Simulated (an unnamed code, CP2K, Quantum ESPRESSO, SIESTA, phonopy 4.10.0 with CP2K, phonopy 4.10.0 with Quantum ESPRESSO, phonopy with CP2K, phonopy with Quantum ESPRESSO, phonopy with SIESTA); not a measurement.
# SiTe2 (P-6m2): modes at Γ in several programs

Is this structure of SiTe2 (P-6m2) stable at the zone centre, and do the programs agree?

Calculated with the unnamed code; DFT LDA, scalar-relativistic, plane waves, PAW (first level).

Most raw output is cut from this account.

### 1. The structure

The cell holds 3 atoms: 1 Si and 2 Te. Its edges and angles: a = 3.680 Å, b = 3.680 Å, c = 20.000 Å, α = 90.0°, β = 90.0°, γ = 120.0°. Vacuum lies along c.

### 2. A probe with smearing

A cheap run with smearing and empty bands tells whether the crystal has a gap, which sets the smearing width and the k meshes later on.

File input.yaml:

```yaml
crystal:
  lattice:
    - [3.68, 0.0, 0.0]
    - [-1.84, 3.18697, 0.0]
    - [0.0, 0.0, 20.0]
  atoms:
    - { symbol: Si, position: [0.333333, 0.666667, 0.5] }
    - { symbol: Te, position: [0.666667, 0.333333, 0.59] }
    - { symbol: Te, position: [0.666667, 0.333333, 0.41] }
  periodic: [true, true, false]
kpoints:
  mp_grid: { grid: [6, 6, 1] }
hamiltonian:
  xc: lda
scf:
  occupations: { method: gaussian, width: 0.1 }
output:
  forces: true
  stress: true
  eigenvalues: true
```

Run with:

```bash
dft run input.yaml --threads 2 --pin off --max-ram 5120MiB --backend cpu --events-out ev --progress --plain --runs-dir out
```

Elapsed: 3.2 s, on 2 threads of Arm Neoverse V1, shared host; peak memory 0.43 GiB.

Numbers from this step:

```yaml
gap_on_the_k_mesh: 0 eV
area_per_atom: 3.909 Å²
```

No gap opens on this mesh, so smearing is kept.

### 3. Relaxing the cell and atoms

Harmonic phonons need atoms free of forces, and the cell at zero pressure is wanted, so the reference level first brings cell and atoms to rest.

input.yaml, the sections that differ from step 2:

```yaml
kpoints:
  mp_grid: { grid: [12, 12, 1] }
output:
  forces: true
  stress: true
  eigenvalues: true
  write_density: true
  write_potential: true
  elf: true
  volumetric_format: npy
relax:
  adjacent_minimum: "off"
  f_tol: 0.005
  max_steps: 80
  cell: { stress_2d_tol: 0.02 }
# crystal, hamiltonian, scf: as in step 2
```

Run time: 52 s. Hardware: 2 threads; peak memory 0.54 GiB; 1.7 min of CPU time.

The steps of the relaxation:

| step | energy less that of the first step (eV) | largest force component (eV/Å) | volume (Å³) |
| --- | --- | --- | --- |
| 1 | 0.0000 | 0.0514 | 363.57 |
| 2 | -0.1405 | 0.1283 | 334.57 |
| 3 | -0.1458 | 0.1039 | 324.00 |
| 4 | -0.1495 | 0.0075 | 328.10 |
| 5 | -0.1495 | 0.0013 | 327.98 |
| 6* | -0.1478 | 0.0015 | 327.98 |

Relaxation steps marked * repeat the geometry before them on a plane-wave basis chosen anew for their cell, so energy and pressure can jump there.

Forces are held to the 12 operations that the run works with; a distortion that breaks them can't arise in this run.

| cell as run | before | after | change |
| --- | --- | --- | --- |
| a (Å) | 3.680 | 3.495 | -5.0 % |
| b (Å) | 3.680 | 3.495 | -5.0 % |

The atoms that moved most (Å, along periodic axes as changes of fractional coordinates times the final cell, across vacuum about the mean position):

| atom | dx | dy | dz | length |
| --- | --- | --- | --- | --- |
| Te2 | 0.000 | 0.000 | 0.083 | 0.083 |
| Te3 | 0.000 | 0.000 | -0.083 | 0.083 |

The relaxed structure:

```
Si Te
1.0
     3.49524    0.00000    0.00000
    -1.74762    3.02696    0.00000
     0.00000    0.00000   31.00000
Si Te
1 2
Cartesian
  0.0000 2.0180 10.0000
  1.7476 1.0090 11.8834
  1.7476 1.0090 8.1166
```

Numbers from this step:

| Item | Value |
| --- | --- |
| area per atom | 3.527 Å² |

### 4. Tight relaxation

Linear response wants forces and stress near zero, so the relaxation is tightened. Mesh or smearing change with it, which can move the cell a little.

input.yaml, the sections that differ from step 3:

```yaml
crystal:
  lattice:
    - [3.4952368538, 0.0, 0.0]
    - [-1.7476184269, 3.0269639076, 0.0]
    - [0.0, 0.0, 31.0]
  atoms:
    - { symbol: Si, position: [0.3333333333, 0.6666666667, 0.3225806452] }
    - { symbol: Te, position: [0.6666666667, 0.3333333333, 0.383335505] }
    - { symbol: Te, position: [0.6666666667, 0.3333333333, 0.2618257853] }
  periodic: [true, true, false]
scf:
  occupations: { method: methfessel_paxton, width: 0.15 }
relax:
  adjacent_minimum: "off"
  f_tol: 0.001
  max_steps: 60
  cell: { stress_2d_tol: 0.002 }
# kpoints, hamiltonian, output: as in step 3
```

Wall time 32 s (2 threads); peak memory 0.51 GiB.

Little changed from the start: no atom moved by 0.005 Å and no cell edge by 0.1 %.

### 5. Reference phonons by linear response

Linear response needs no supercell and no finite shift, so it serves as the reference.

File input.yaml:

```yaml
crystal:
  lattice:
    - [3.4951620358, 0.0, 0.0]
    - [-1.7475810179, 3.0268991134, 0.0]
    - [0.0, 0.0, 31.0]
  atoms:
    - { symbol: Si, position: [0.3333333333, 0.6666666667, 0.3225806452] }
    - { symbol: Te, position: [0.6666666667, 0.3333333333, 0.3833216943] }
    - { symbol: Te, position: [0.6666666667, 0.3333333333, 0.261839596] }
  periodic: [true, true, false]
kpoints:
  mp_grid: { grid: [12, 12, 1] }
hamiltonian:
  xc: lda
scf:
  occupations: { method: fermi_dirac, width: 0.1 }
output:
  eigenvalues: true
phonons:
  method: dfpt
```

Run time: 1.8 min. Hardware: 2 threads; peak memory 1.3 GiB.

Worked out from the results:

```yaml
sum_rule_residual_before_enforcement: 4.36e-5 eV/Å²
highest_optical_zone_centre_mode_no_lo_to_term: 183.7 cm⁻¹
lowest_optical_zone_centre_mode: 58.58 cm⁻¹
```

No LO-TO term; unit eigenvectors of the mass-weighted matrix. The modes at Γ (shares of kinetic energy by element, %):

| mode | frequency (cm⁻¹) | Si % | Te % |
| --- | --- | --- | --- |
| 1 | 0.0 | 10 | 90 |
| 2 | 0.0 | 10 | 90 |
| 3 | 0.0 | 10 | 90 |
| 4 | 58.6 | 0 | 100 |
| 5 | 58.6 | 0 | 100 |
| 6 | 125.2 | 0 | 100 |
| 7 | 170.5 | 90 | 10 |
| 8 | 170.5 | 90 | 10 |
| 9 | 183.7 | 90 | 10 |

Displacements in mode 4 (58.6 cm⁻¹), the largest set to 1:
```
Si1  0.00  0.00  0.00
Te2 -0.40  1.00  0.00
Te3  0.40 -1.00  0.00
```

Displacements in mode 7 (170.5 cm⁻¹), the largest set to 1:
```
Si1  0.00  1.00  0.00
Te2  0.00 -0.11  0.00
Te3  0.00 -0.11  0.00
```

The lowest optical mode at Γ lies at 59 cm⁻¹.

### 6. Relaxing the cell, Quantum ESPRESSO LDA

A level has its own equilibrium cell, which is sought here; levels that aren't relaxed below take the first one's cell. Plane waves with GBRV ultrasoft potentials: the basis doesn't move with the atoms and converges with the cutoff.

This step: DFT LDA, plane waves, GBRV ultrasoft pseudopotentials (Quantum ESPRESSO 7.5).

File relax.py:

```python
import os
import numpy as np
from ase.io import read, write
from ase.calculators.espresso import Espresso, EspressoProfile
from ase.constraints import FixSymmetry
from ase.optimize import BFGS
from ase.filters import FrechetCellFilter

def calculator(label):
    return Espresso(profile=EspressoProfile(command='mpirun -n 2 pw.x -nk 2', pseudo_dir=os.path.abspath('pseudo')), directory=label,
                    pseudopotentials={'Si': 'Si.upf', 'Te': 'Te.upf'}, kpts=(12, 12, 1),
                    input_data=dict(ecutwfc=40.0, ecutrho=240.0, occupations='smearing', smearing='fd', degauss=0.00735, conv_thr=1e-10,
                                    mixing_beta=0.7, electron_maxstep=200, tprnfor=True, tstress=True))

atoms = read('POSCAR')
atoms.set_constraint(FixSymmetry(atoms, symprec=1e-3))
atoms.calc = calculator('relax')
opt = BFGS(FrechetCellFilter(atoms, mask=[1, 1, 0, 0, 0, 1]), trajectory='relax.traj')
if not opt.run(fmax=0.002, steps=80):
    raise RuntimeError('relaxation not converged')
print('cell', atoms.cell.cellpar().round(4), 'volume per atom', round(atoms.get_volume() / len(atoms), 4))
```

File POSCAR:

```
Si Te
 1.0000000000000000
     3.4951620358472852    0.0000000000000000   -0.0000000000000000
    -1.7475810179236426    3.0268991133866856    0.0000000000000000
    -0.0000000000000000   -0.0000000000000000   31.0000000000000000
 Si  Te 
   1   2
Direct
  0.3333333333333333  0.6666666666666665  0.3225806451666667
  0.6666666666666665  0.3333333333333333  0.3833216943137769
  0.6666666666666665  0.3333333333333333  0.2618395960195565
```

Run with:

```bash
python relax.py
```

Step by step:

| step | energy less that of the first step (eV) | largest force (eV/Å) | volume (Å³) |
| --- | --- | --- | --- |
| 1 | 0.0000 | 0.0339 | 327.96 |
| 2 | -0.0001 | 0.0279 | 328.16 |
| 3 | -0.0005 | 0.0060 | 329.32 |
| 4 | -0.0005 | 0.0060 | 329.35 |
| 5 | -0.0005 | 0.0031 | 329.50 |
| 6 | -0.0005 | 0.0009 | 329.53 |

| cell as run | before | after | change |
| --- | --- | --- | --- |
| a (Å) | 3.495 | 3.503 | +0.2 % |
| b (Å) | 3.495 | 3.503 | +0.2 % |

Final coordinates:

```cif
data_structure
_symmetry_space_group_name_H-M 'P 1'
_symmetry_Int_Tables_number 1
_cell_length_a 3.5035
_cell_length_b 3.5035
_cell_length_c 31.0000
_cell_angle_alpha 90.000
_cell_angle_beta 90.000
_cell_angle_gamma 120.000
_cell_volume 329.53
loop_
_atom_site_label
_atom_site_type_symbol
_atom_site_fract_x
_atom_site_fract_y
_atom_site_fract_z
_atom_site_occupancy
Si1 Si 0.33333 0.66667 0.32258 1
Te2 Te 0.66667 0.33333 0.38339 1
Te3 Te 0.66667 0.33333 0.26177 1
```

Numbers from this step:

```
area per atom : 3.543 Å²
```

The free energy falls by 0.2 meV an atom, and the optimiser's largest gradient, the cell's included, ends at 8.9e-4 eV/Å.

### 7. Forces on displaced atoms, Quantum ESPRESSO LDA (own cell)

At the zone centre all cells move alike, so single atoms of the unit cell are moved, by 0.02 Å along the few directions that symmetry leaves unlike. In this tall cell the chosen directions point almost along c, so the in-plane shifts are only some thousandths of an Å and the in-plane and shear modes carry more noise.

File forces.py:

```python
import os
import numpy as np
from ase.io import read, write
from ase.calculators.espresso import Espresso, EspressoProfile
from glob import glob

def calculator(label):
    return Espresso(profile=EspressoProfile(command='mpirun -n 2 pw.x -nk 2', pseudo_dir=os.path.abspath('pseudo')), directory=label,
                    pseudopotentials={'Si': 'Si.upf', 'Te': 'Te.upf'}, kpts=(12, 12, 1),
                    input_data=dict(ecutwfc=40.0, ecutrho=240.0, occupations='smearing', smearing='fd', degauss=0.00735, conv_thr=1e-10,
                                    mixing_beta=0.7, electron_maxstep=200, tprnfor=True, tstress=False))

forces = []
for name in sorted(glob('POSCAR-*')):
    atoms = read(name, format='vasp')
    atoms.calc = calculator(name.replace('POSCAR', 'disp'))
    forces.append(atoms.get_forces())
    print(name, 'energy', round(atoms.get_potential_energy(), 6), 'eV  largest force', round(float(abs(forces[-1]).max()), 5), 'eV/A', flush=True)
np.save('forces.npy', np.array(forces))
```

File POSCAR:

```
Si Te
 1.0000000000000000
     3.5034811879442396    0.0000000000000000    0.0000000000000000
    -1.7517405939721198    3.0341037104405948    0.0000000000000000
     0.0000000000000000    0.0000000000000000   31.0000000000000000
 Si  Te 
   1   2
Direct
  0.3333333333333331  0.6666666666666665  0.3225806000000000
  0.6666666666666665  0.3333333333333333  0.3833921500000000
  0.6666666666666665  0.3333333333333333  0.2617690499999999
```

File displace.py:

```python
import phonopy
from phonopy.interface.calculator import read_crystal_structure, write_supercells_with_displacements

cell, info = read_crystal_structure('POSCAR', interface_mode='vasp')
ph = phonopy.Phonopy(cell, supercell_matrix=[1, 1, 1], primitive_matrix='P')
ph.generate_displacements(distance=0.02)
write_supercells_with_displacements('vasp', ph.supercell, ph.supercells_with_displacements)
ph.save('phonopy_disp.yaml')
print(len(ph.supercells_with_displacements), 'displaced supercells of', len(ph.supercell), 'atoms')
```

Run with:

```bash
python displace.py
python forces.py
```

The largest force components lie between 0.062 and 0.091 eV/Å.

### 8. Force constants by phonopy, Quantum ESPRESSO LDA (own cell)

Forces over shifts give the constants, symmetry fills in the rest, and the drift of the forces is removed so that the acoustic modes vanish at Γ.

File phonons.py:

```python
import numpy as np
import phonopy

ph = phonopy.load('phonopy_disp.yaml', produce_fc=False, is_nac=False)
f = np.load('forces.npy')
ph.forces = f - f.mean(axis=1, keepdims=True)
ph.produce_force_constants()
ph.symmetrize_force_constants()
ph.run_qpoints([[0, 0, 0]])
print('THz', np.round(ph.qpoints.frequencies[0], 3))
ph.set_irreps([0, 0, 0], degeneracy_tolerance=0.05)
ph.show_irreps()
```

Run with:

```bash
python phonons.py
```

Worked out from the results:

* highest optical zone-centre mode (no LO-TO term): 182.9 cm⁻¹
* lowest optical zone-centre mode: 58.61 cm⁻¹

No LO-TO term; unit eigenvectors of the mass-weighted matrix. Modes at Γ, with each element's share of the kinetic energy:

| mode | frequency (cm⁻¹) | Si % | Te % |
| --- | --- | --- | --- |
| 1 | 0.0 | 10 | 90 |
| 2 | 0.0 | 10 | 90 |
| 3 | 0.0 | 10 | 90 |
| 4 | 58.6 | 0 | 100 |
| 5 | 58.6 | 0 | 100 |
| 6 | 125.1 | 0 | 100 |
| 7 | 171.6 | 90 | 10 |
| 8 | 171.6 | 90 | 10 |
| 9 | 182.9 | 90 | 10 |

The highest optical mode goes from 183.7 cm⁻¹ in the first level to 182.9 cm⁻¹, in a cell 0.5 % larger.

### 9. The two compared: unnamed-code LDA and Quantum ESPRESSO LDA GBRV ultrasoft 40 (own cell)

Modes are matched by rank at each shared wavevector, so modes of unlike symmetry can be paired where their order differs.

Numbers from this step:

- root-mean-square difference: 0.73 cm⁻¹
- largest difference: 1.09 cm⁻¹

Mode numbers are those of the first run; the acoustic modes at Γ are left out. Frequencies side by side, by row:

| q (reciprocal lattice) | mode | unnamed-code LDA (cm⁻¹) | Quantum ESPRESSO LDA GBRV ultrasoft 40 (own cell) (cm⁻¹) |
| --- | --- | --- | --- |
| 0 0 0 | 4 | 58.58 | 58.61 |
| 0 0 0 | 5 | 58.58 | 58.61 |
| 0 0 0 | 6 | 125.2 | 125.1 |
| 0 0 0 | 7 | 170.5 | 171.6 |
| 0 0 0 | 8 | 170.5 | 171.6 |
| 0 0 0 | 9 | 183.7 | 182.9 |

The largest difference on the solved modes is 1.09 cm⁻¹, 0.59 % of the first level's highest frequency.

### 10. Relaxing the atoms, CP2K LDA DZVP-MOLOPT-SR-GTH

The cell is kept, and the atoms are brought to rest at this level, so that the force constants belong to its own geometry. Gaussian orbitals (DZVP-MOLOPT-SR-GTH) carry the states and a plane-wave grid the density; both limit the forces.

This step: DFT LDA, Gaussian and plane waves, DZVP-MOLOPT-SR-GTH basis, GTH pseudopotentials (CP2K 2026.2).

File relax.py:

```python
import os
import numpy as np
from ase.io import read, write
from ase.units import Rydberg
from ase.calculators.cp2k import CP2K
from ase.constraints import FixSymmetry
from ase.optimize import BFGS

INP = '''&FORCE_EVAL
 &DFT
  &XC
   &XC_FUNCTIONAL PADE
   &END
  &END
  &MGRID
   REL_CUTOFF 60
  &END
  &QS
   EPS_DEFAULT 1E-12
  &END
  &KPOINTS
   SCHEME MONKHORST-PACK 12 12 1
   GAMMA_CENTERED T
  &END
  &SCF
   EPS_SCF 2E-8
   SCF_GUESS ATOMIC
   ADDED_MOS 8
   &DIAGONALIZATION
   &END
   &MIXING
    METHOD BROYDEN_MIXING
    ALPHA 0.2
    NBUFFER 10
   &END
   &SMEAR
    METHOD FERMI_DIRAC
    ELECTRONIC_TEMPERATURE 1160
   &END
  &END
 &END
&END'''

def calculator(label):
    return CP2K(command='mpirun -n 2 cp2k.psmp -s', label=label, xc=None, basis_set='DZVP-MOLOPT-SR-GTH', basis_set_file='BASIS_MOLOPT',
                potential_file='GTH_POTENTIALS', pseudo_potential='GTH-PADE', cutoff=500 * Rydberg, max_scf=200,
                stress_tensor=False, print_level='MEDIUM', inp=INP)

atoms = read('POSCAR')
atoms.set_constraint(FixSymmetry(atoms, symprec=1e-3))
atoms.calc = calculator('relax')
opt = BFGS(atoms, trajectory='relax.traj')
if not opt.run(fmax=0.002, steps=80):
    raise RuntimeError('relaxation not converged')
print('cell', atoms.cell.cellpar().round(4), 'volume per atom', round(atoms.get_volume() / len(atoms), 4))
```

File POSCAR:

```
Si Te
 1.0000000000000000
     3.4951620358472852    0.0000000000000000   -0.0000000000000000
    -1.7475810179236426    3.0268991133866856    0.0000000000000000
    -0.0000000000000000   -0.0000000000000000   31.0000000000000000
 Si  Te 
   1   2
Direct
  0.3333333333333333  0.6666666666666665  0.3225806451666667
  0.6666666666666665  0.3333333333333333  0.3833216943137769
  0.6666666666666665  0.3333333333333333  0.2618395960195565
```

Run with:

```bash
python relax.py
```

No atom moved by 0.005 Å in the relaxation.

Worked out from the results:

| Item | Value |
| --- | --- |
| area per atom | 3.527 Å² |

The free energy falls by 0.1 meV an atom, and the optimiser's largest gradient ends at 3.6e-4 eV/Å.

### 11. Displaced cells, CP2K LDA DZVP-MOLOPT-SR-GTH

In this tall cell the chosen directions point almost along c, so the in-plane shifts are only some thousandths of an Å and the in-plane and shear modes carry more noise.

File forces.py:

```python
import os
import numpy as np
from ase.io import read, write
from ase.units import Rydberg
from ase.calculators.cp2k import CP2K
from glob import glob

INP = '''&FORCE_EVAL
 &DFT
  &XC
   &XC_FUNCTIONAL PADE
   &END
  &END
  &MGRID
   REL_CUTOFF 60
  &END
  &QS
   EPS_DEFAULT 1E-12
  &END
  &KPOINTS
   SCHEME MONKHORST-PACK 12 12 1
   GAMMA_CENTERED T
  &END
  &SCF
   EPS_SCF 2E-8
   SCF_GUESS ATOMIC
   ADDED_MOS 8
   &DIAGONALIZATION
   &END
   &MIXING
    METHOD BROYDEN_MIXING
    ALPHA 0.2
    NBUFFER 10
   &END
   &SMEAR
    METHOD FERMI_DIRAC
    ELECTRONIC_TEMPERATURE 1160
   &END
  &END
 &END
&END'''

def calculator(label):
    return CP2K(command='mpirun -n 2 cp2k.psmp -s', label=label, xc=None, basis_set='DZVP-MOLOPT-SR-GTH', basis_set_file='BASIS_MOLOPT',
                potential_file='GTH_POTENTIALS', pseudo_potential='GTH-PADE', cutoff=500 * Rydberg, max_scf=200,
                stress_tensor=False, print_level='MEDIUM', inp=INP)

forces = []
for name in sorted(glob('POSCAR-*')):
    atoms = read(name, format='vasp')
    atoms.calc = calculator(name.replace('POSCAR', 'disp'))
    forces.append(atoms.get_forces())
    print(name, 'energy', round(atoms.get_potential_energy(), 6), 'eV  largest force', round(float(abs(forces[-1]).max()), 5), 'eV/A', flush=True)
    atoms.calc.close()
np.save('forces.npy', np.array(forces))
```

File POSCAR:

```
Si Te
 1.0000000000000000
     3.4951620101948366    0.0000000000000000    0.0000000000000000
    -1.7475810050974185    3.0268990911710136    0.0000000000000000
     0.0000000000000000    0.0000000000000000   31.0000000000000000
 Si  Te 
   1   2
Direct
  0.3333333333333333  0.6666666666666667  0.3225806000000000
  0.6666666666666666  0.3333333333333334  0.3834703500000000
  0.6666666666666666  0.3333333333333334  0.2616908500000000
```

displace.py is that of step 7.

Run with:

```bash
python displace.py
python forces.py
```

The largest force components lie between 0.053 and 0.088 eV/Å.

### 12. Force constants by phonopy, CP2K LDA DZVP-MOLOPT-SR-GTH

phonons.py is that of step 8.

Run with:

```bash
python phonons.py
```

Numbers from this step:

```yaml
highest_optical_zone_centre_mode_no_lo_to_term: 169.7 cm⁻¹
lowest_optical_zone_centre_mode: 59.06 cm⁻¹
```

No LO-TO term; unit eigenvectors of the mass-weighted matrix. Modes at Γ, with each element's share of the kinetic energy:

| mode | frequency (cm⁻¹) | Si % | Te % |
| --- | --- | --- | --- |
| 1 | 0.0 | 10 | 90 |
| 2 | 0.0 | 10 | 90 |
| 3 | 0.0 | 10 | 90 |
| 4 | 59.1 | 0 | 100 |
| 5 | 59.1 | 0 | 100 |
| 6 | 123.5 | 0 | 100 |
| 7 | 169.6 | 90 | 10 |
| 8 | 169.6 | 90 | 10 |
| 9 | 169.6 | 90 | 10 |

The highest optical mode goes from 184 cm⁻¹ in the first level to 170 cm⁻¹ in the same cell.

### 13. Side by side: unnamed-code LDA and CP2K LDA DZVP-MOLOPT-SR-GTH 500

Modes are paired by rank here, not by symmetry.

Numbers from this step:

| Property | Result |
| --- | --- |
| root-mean-square difference | 5.82 cm⁻¹ |
| largest difference | 14.09 cm⁻¹ |

Mode numbers are those of the first run; the acoustic modes at Γ are left out. Frequencies side by side, by row:

| q (reciprocal lattice) | mode | unnamed-code LDA (cm⁻¹) | CP2K LDA DZVP-MOLOPT-SR-GTH 500 (cm⁻¹) |
| --- | --- | --- | --- |
| 0 0 0 | 4 | 58.58 | 59.06 |
| 0 0 0 | 5 | 58.58 | 59.06 |
| 0 0 0 | 6 | 125.2 | 123.5 |
| 0 0 0 | 7 | 170.5 | 169.6 |
| 0 0 0 | 8 | 170.5 | 169.6 |
| 0 0 0 | 9 | 183.7 | 169.7 |

The largest difference on the solved modes is 14.1 cm⁻¹, 7.7 % of the first level's highest frequency, between 184 and 170 cm⁻¹ as paired by rank.

[end of part 1 of 2]

[Host names and launcher messages were left out of these logs when they were recorded.]

[Logs are printed without paths, hosts, clocks, repeated set-up lines and the standing remarks that a program may print on its own settings, such as how far it seeks lower states.]

[Hosts, paths, dates, database ids (printed as entryN), source tags and the programs' standing remarks are cut or masked in the printed files.]
